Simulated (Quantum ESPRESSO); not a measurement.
# 2H-WTe2, 1 layer, stepped through biaxial strain, part 4 of 6

Aim: how the results for 2H-WTe2, 1 layer change with biaxial strain.

Quantum ESPRESSO 7.5; plane-wave DFT, PBE, GBRV ultrasoft pseudopotentials.

So far. Step 3 (Relaxing the ions, -4 %): The relaxation lowers the energy by 19 meV an atom. Step 6 (Band structure, -4 %): Along this path the valence top lies at K and the conduction bottom between K and Γ.

## (7) Relaxation with pw.x, -3 %

Contents of m1.relax.in:

```
&control
  prefix = 'm1.relax'
  outdir = './out'
  pseudo_dir = './pseudo'
  nstep = 40
  forc_conv_thr = 0.0003
  calculation = 'relax'
  tstress = .true.
/
&system
  ibrav = 0
  nat = 3
  ntyp = 2
  ecutwfc = 50
  ecutrho = 250
  occupations = 'smearing'
  smearing = 'fd'
  degauss = 0.002
/
&electrons
  conv_thr = 1e-09
  mixing_beta = 0.4
  electron_maxstep = 120
  mixing_mode = 'plain'
/
&ions
/
ATOMIC_SPECIES
  Te  127.6000  te_pbe_v1.uspp.F.UPF
  W   183.8400  w_pbe_v1.2.uspp.F.UPF
CELL_PARAMETERS angstrom
  3.46023929000000 0.00000000000000 0.00000000000000
  -1.73011964500000 2.99665512848000 0.00000000000000
  0.00000000000000 0.00000000000000 18.98363184400000
ATOMIC_POSITIONS crystal
  Te  0.333333333300 0.666666666700 0.404200749900
  W   0.000000000000 0.000000000000 0.500000000000
  Te  0.333333333300 0.666666666700 0.595799250100
K_POINTS automatic
  12 12 1 0 0 0
```

Run with:

```console
$ OMP_NUM_THREADS=1 mpirun -n 4 pw.x -nk 4 -in m1.relax.in > m1.relax.out
```

Log:

```text
[banner, memory and clock lines left out]
Program PWSCF v.7.5 starts
[...]
Message from routine setup:
[...]
number of electrons       =        26.00
     number of Kohn-Sham states=           17
     kinetic-energy cutoff     =      50.0000  Ry
     charge density cutoff     =     250.0000  Ry
[...]
number of k points=    19  Fermi-Dirac smearing, width (Ry)=  0.0020
[...]
Dense  grid:    88885 G-vectors     FFT dimensions: (  36,  36, 192)
[...]
negative rho (up, down):  6.257E-02 0.000E+00
     Starting wfcs are   21 randomized atomic wfcs
[...]
negative rho (up, down):  6.476E-02 0.000E+00
[...]
estimated scf accuracy    <       0.19165984 Ry
[...]
negative rho (up, down):  6.490E-02 0.000E+00
[...]
estimated scf accuracy    <       0.45833113 Ry
[...]
negative rho (up, down):  6.694E-02 0.000E+00
[...]
estimated scf accuracy    <       0.00779313 Ry
[...]
negative rho (up, down):  6.737E-02 0.000E+00
[...]
estimated scf accuracy    <       0.00230690 Ry
[...]
negative rho (up, down):  6.772E-02 0.000E+00
[...]
estimated scf accuracy    <       0.00148322 Ry
[...]
negative rho (up, down):  6.766E-02 0.000E+00
[...]
estimated scf accuracy    <       0.00003566 Ry
[...]
negative rho (up, down):  6.758E-02 0.000E+00
[...]
estimated scf accuracy    <       0.00000401 Ry
[...]
negative rho (up, down):  6.751E-02 0.000E+00
[...]
estimated scf accuracy    <       0.00000060 Ry
[...]
negative rho (up, down):  6.748E-02 0.000E+00
[...]
estimated scf accuracy    <       0.00000012 Ry
[...]
negative rho (up, down):  6.748E-02 0.000E+00
[...]
estimated scf accuracy    <       0.00000002 Ry
[...]
negative rho (up, down):  6.748E-02 0.000E+00
[...]
estimated scf accuracy    <          3.8E-09 Ry
[...]
negative rho (up, down):  6.748E-02 0.000E+00
[...]
the Fermi energy is     1.7683 ev
!    total energy              =    -212.13954817 Ry
     estimated scf accuracy    <          1.6E-10 Ry
     smearing contrib. (-TS)   =      -0.00000000 Ry
     internal energy E=F+TS    =    -212.13954817 Ry
[...]
one-electron contribution =    -815.66927009 Ry
     hartree contribution      =     408.90438402 Ry
     xc contribution           =     -70.28687597 Ry
     ewald contribution        =     264.91221387 Ry
     convergence has been achieved in  12 iterations
     negative rho (up, down):  6.748E-02 0.000E+00
[...]
Total force =     0.037935     Total SCF correction =     0.000003
[...]
negative rho (up, down):  6.748E-02 0.000E+00
[...]
negative rho (up, down):  6.750E-02 0.000E+00
[...]
negative rho (up, down):  6.748E-02 0.000E+00
[...]
estimated scf accuracy    <       0.00011411 Ry
[...]
negative rho (up, down):  6.749E-02 0.000E+00
[...]
estimated scf accuracy    <       0.00024837 Ry
[...]
negative rho (up, down):  6.750E-02 0.000E+00
[...]
estimated scf accuracy    <       0.00000698 Ry
[...]
negative rho (up, down):  6.750E-02 0.000E+00
[...]
estimated scf accuracy    <       0.00000123 Ry
[...]
negative rho (up, down):  6.749E-02 0.000E+00
[...]
estimated scf accuracy    <       0.00000007 Ry
[...]
negative rho (up, down):  6.749E-02 0.000E+00
[...]
estimated scf accuracy    <       0.00000004 Ry
[...]
negative rho (up, down):  6.749E-02 0.000E+00
[...]
the Fermi energy is     1.7323 ev
!    total energy              =    -212.14075125 Ry
     estimated scf accuracy    <          2.9E-10 Ry
     smearing contrib. (-TS)   =      -0.00000000 Ry
     internal energy E=F+TS    =    -212.14075125 Ry
[...]
one-electron contribution =    -812.63226837 Ry
     hartree contribution      =     407.39452919 Ry
     xc contribution           =     -70.26500513 Ry
     ewald contribution        =     263.36199306 Ry
     convergence has been achieved in   7 iterations
     negative rho (up, down):  6.749E-02 0.000E+00
[...]
Total force =     0.025575     Total SCF correction =     0.000028
[...]
negative rho (up, down):  6.749E-02 0.000E+00
[...]
negative rho (up, down):  6.752E-02 0.000E+00
[...]
negative rho (up, down):  6.749E-02 0.000E+00
[...]
estimated scf accuracy    <       0.00013891 Ry
[...]
negative rho (up, down):  6.751E-02 0.000E+00
[...]
estimated scf accuracy    <       0.00031706 Ry
[...]
negative rho (up, down):  6.751E-02 0.000E+00
[...]
estimated scf accuracy    <       0.00000909 Ry
[...]
negative rho (up, down):  6.751E-02 0.000E+00
[...]
estimated scf accuracy    <       0.00000157 Ry
[...]
negative rho (up, down):  6.750E-02 0.000E+00
[...]
estimated scf accuracy    <       0.00000010 Ry
[...]
negative rho (up, down):  6.750E-02 0.000E+00
[...]
estimated scf accuracy    <       0.00000006 Ry
[...]
negative rho (up, down):  6.750E-02 0.000E+00
[...]
estimated scf accuracy    <          1.8E-09 Ry
[...]
negative rho (up, down):  6.750E-02 0.000E+00
[...]
estimated scf accuracy    <          3.9E-10 Ry
[...]
negative rho (up, down):  6.750E-02 0.000E+00
[...]
estimated scf accuracy    <          1.8E-10 Ry
[...]
negative rho (up, down):  6.750E-02 0.000E+00
[...]
the Fermi energy is     1.7690 ev
!    total energy              =    -212.14154360 Ry
     estimated scf accuracy    <          1.0E-11 Ry
     smearing contrib. (-TS)   =      -0.00000000 Ry
     internal energy E=F+TS    =    -212.14154360 Ry
[...]
one-electron contribution =    -809.29345637 Ry
     hartree contribution      =     405.73431284 Ry
     xc contribution           =     -70.24133885 Ry
     ewald contribution        =     261.65893879 Ry
     convergence has been achieved in  10 iterations
     negative rho (up, down):  6.750E-02 0.000E+00
[...]
Total force =     0.012497     Total SCF correction =     0.000008
[...]
negative rho (up, down):  6.750E-02 0.000E+00
[...]
negative rho (up, down):  6.752E-02 0.000E+00
[...]
negative rho (up, down):  6.750E-02 0.000E+00
[...]
estimated scf accuracy    <       0.00013136 Ry
[...]
negative rho (up, down):  6.751E-02 0.000E+00
[...]
estimated scf accuracy    <       0.00033865 Ry
[...]
negative rho (up, down):  6.752E-02 0.000E+00
[...]
estimated scf accuracy    <       0.00000718 Ry
[...]
negative rho (up, down):  6.752E-02 0.000E+00
[...]
estimated scf accuracy    <       0.00000135 Ry
[...]
negative rho (up, down):  6.751E-02 0.000E+00
[...]
estimated scf accuracy    <       0.00000006 Ry
[...]
negative rho (up, down):  6.751E-02 0.000E+00
[...]
estimated scf accuracy    <       0.00000003 Ry
[...]
negative rho (up, down):  6.751E-02 0.000E+00
[...]
estimated scf accuracy    <          2.6E-10 Ry
[...]
negative rho (up, down):  6.751E-02 0.000E+00
[...]
the Fermi energy is     1.7304 ev
!    total energy              =    -212.14180130 Ry
     estimated scf accuracy    <          6.0E-11 Ry
     smearing contrib. (-TS)   =      -0.00000000 Ry
     internal energy E=F+TS    =    -212.14180130 Ry
[...]
one-electron contribution =    -806.10455601 Ry
     hartree contribution      =     404.14812619 Ry
     xc contribution           =     -70.21908867 Ry
     ewald contribution        =     260.03371719 Ry
     convergence has been achieved in   8 iterations
     negative rho (up, down):  6.751E-02 0.000E+00
[...]
Total force =     0.000509     Total SCF correction =     0.000012
[...]
negative rho (up, down):  6.751E-02 0.000E+00
[...]
negative rho (up, down):  6.751E-02 0.000E+00
[...]
negative rho (up, down):  6.751E-02 0.000E+00
[...]
estimated scf accuracy    <       0.00000027 Ry
[...]
negative rho (up, down):  6.751E-02 0.000E+00
[...]
estimated scf accuracy    <       0.00000079 Ry
[...]
negative rho (up, down):  6.751E-02 0.000E+00
[...]
estimated scf accuracy    <       0.00000001 Ry
[...]
negative rho (up, down):  6.751E-02 0.000E+00
[...]
estimated scf accuracy    <          2.6E-09 Ry
[...]
negative rho (up, down):  6.751E-02 0.000E+00
[...]
estimated scf accuracy    <          9.1E-11 Ry
[...]
negative rho (up, down):  6.751E-02 0.000E+00
[...]
estimated scf accuracy    <          1.7E-11 Ry
[...]
negative rho (up, down):  6.751E-02 0.000E+00
[...]
the Fermi energy is     1.7288 ev
!    total energy              =    -212.14180174 Ry
     estimated scf accuracy    <          2.7E-13 Ry
     smearing contrib. (-TS)   =      -0.00000000 Ry
     internal energy E=F+TS    =    -212.14180174 Ry
[...]
one-electron contribution =    -805.96894375 Ry
     hartree contribution      =     404.08058748 Ry
     xc contribution           =     -70.21814447 Ry
     ewald contribution        =     259.96469900 Ry
     convergence has been achieved in   7 iterations
     negative rho (up, down):  6.751E-02 0.000E+00
[...]
Total force =     0.000012     Total SCF correction =     0.000001
[...]
negative rho (up, down):  6.751E-02 0.000E+00
[...]
```

It took 75 s on 4 MPI ranks of Arm Neoverse V2, shared host; peak memory 1 GiB; 5 min of CPU time.

Relaxation path:

```csv
step,energy less that of the first step (eV),largest force (eV/Å)
1,0.0000,0.6897
2,-0.0164,0.4650
3,-0.0271,0.2272
4,-0.0307,0.0093
5,-0.0307,0.0002
```

The atoms that moved most (Å):

```csv
atom,dx,dy,dz,length
Te1,0.000,0.000,-0.045,0.045
Te3,0.000,0.000,0.045,0.045
```

The relaxed structure:

```xyz
3
Lattice="3.4602 0.0000 0.0000 -1.7301 2.9967 0.0000 0.0000 0.0000 18.9836" Properties=species:S:1:pos:R:3
Te    0.0000    1.9978    7.6278
W     0.0000    0.0000    9.4918
Te    0.0000    1.9978   11.3558
```

The relaxation lowers the energy by 10 meV an atom.

Read from the output:

- free energy: -2886.3363 eV
- Fermi energy: 1.729 eV

## (8) SCF with pw.x, -3 %

Contents of m1.scf.in:

```
&control
  prefix = 'm1.scf'
  outdir = './out'
  pseudo_dir = './pseudo'
  calculation = 'scf'
  tprnfor = .true.
/
&system
  ibrav = 0
  nat = 3
  ntyp = 2
  ecutwfc = 40
  ecutrho = 200
  occupations = 'smearing'
  smearing = 'fd'
  degauss = 0.002
  nbnd = 17
/
&electrons
  conv_thr = 1e-09
  mixing_beta = 0.4
  electron_maxstep = 120
  mixing_mode = 'plain'
/
ATOMIC_SPECIES
  Te  127.6000  te_pbe_v1.uspp.F.UPF
  W   183.8400  w_pbe_v1.2.uspp.F.UPF
CELL_PARAMETERS angstrom
  3.46023929000000 0.00000000000000 0.00000000000000
  -1.73011964500000 2.99665512848000 0.00000000000000
  0.00000000000000 0.00000000000000 18.98363184400000
ATOMIC_POSITIONS crystal
  Te  0.333333333300 0.666666666700 0.401811099600
  W   0.000000000000 0.000000000000 0.500000000000
  Te  0.333333333300 0.666666666700 0.598188900400
K_POINTS automatic
  12 12 1 0 0 0
```

Run with:

```console
$ OMP_NUM_THREADS=1 mpirun -n 4 pw.x -nk 4 -in m1.scf.in > m1.scf.out
```

Log:

```text
[banner, memory and clock lines left out]
Program PWSCF v.7.5 starts
[...]
Message from routine setup:
[...]
number of electrons       =        26.00
     number of Kohn-Sham states=           17
     kinetic-energy cutoff     =      40.0000  Ry
     charge density cutoff     =     200.0000  Ry
[...]
number of k points=    19  Fermi-Dirac smearing, width (Ry)=  0.0020
[...]
Dense  grid:    63383 G-vectors     FFT dimensions: (  30,  30, 162)
[...]
negative rho (up, down):  6.597E-02 0.000E+00
     Starting wfcs are   21 randomized atomic wfcs
[...]
negative rho (up, down):  6.742E-02 0.000E+00
[...]
estimated scf accuracy    <       0.19600680 Ry
[...]
negative rho (up, down):  6.739E-02 0.000E+00
[...]
estimated scf accuracy    <       0.53458865 Ry
[...]
negative rho (up, down):  6.871E-02 0.000E+00
[...]
estimated scf accuracy    <       0.00794603 Ry
[...]
negative rho (up, down):  6.917E-02 0.000E+00
[...]
estimated scf accuracy    <       0.00220533 Ry
[...]
negative rho (up, down):  6.939E-02 0.000E+00
[...]
estimated scf accuracy    <       0.00124155 Ry
[...]
negative rho (up, down):  6.934E-02 0.000E+00
[...]
estimated scf accuracy    <       0.00004146 Ry
[...]
negative rho (up, down):  6.928E-02 0.000E+00
[...]
estimated scf accuracy    <       0.00000332 Ry
[...]
negative rho (up, down):  6.921E-02 0.000E+00
[...]
estimated scf accuracy    <       0.00000072 Ry
[...]
negative rho (up, down):  6.919E-02 0.000E+00
[...]
estimated scf accuracy    <       0.00000063 Ry
[...]
negative rho (up, down):  6.919E-02 0.000E+00
[...]
estimated scf accuracy    <       0.00000002 Ry
[...]
negative rho (up, down):  6.919E-02 0.000E+00
[...]
estimated scf accuracy    <          9.9E-09 Ry
[...]
negative rho (up, down):  6.919E-02 0.000E+00
[...]
the Fermi energy is     1.7280 ev
!    total energy              =    -212.13661354 Ry
     estimated scf accuracy    <          1.6E-10 Ry
     smearing contrib. (-TS)   =      -0.00000000 Ry
     internal energy E=F+TS    =    -212.13661354 Ry
[...]
one-electron contribution =    -805.95222501 Ry
     hartree contribution      =     404.06979458 Ry
     xc contribution           =     -70.21888216 Ry
     ewald contribution        =     259.96469904 Ry
     convergence has been achieved in  12 iterations
     negative rho (up, down):  6.919E-02 0.000E+00
[...]
Total force =     0.000207     Total SCF correction =     0.000011
[...]
```

The job ended after 15 s (4 MPI ranks; peak memory 0.48 GiB).

This step gave:

- free energy: -2886.2657 eV
- Fermi energy: 1.728 eV
- valence top, on the run's zero: 1.185 eV
- conduction bottom, on the run's zero: 2.370 eV
- gap by band count: 1.185 eV

(Part 4 of 6 ends here.)

[Logs are printed without paths, hosts, clocks, repeated set-up lines and the standing remarks that a program may print on its own settings, such as how far it seeks lower states.]

[Hosts, paths, dates, database ids (printed as entryN), source tags and the programs' standing remarks are cut or masked in the printed files.]

[Maps of the electrostatic potential energy from the unnamed code leave out the sawtooth potential of an applied field or a dipole correction, so their vacuum need not be flat; planar profiles and work functions include it.]
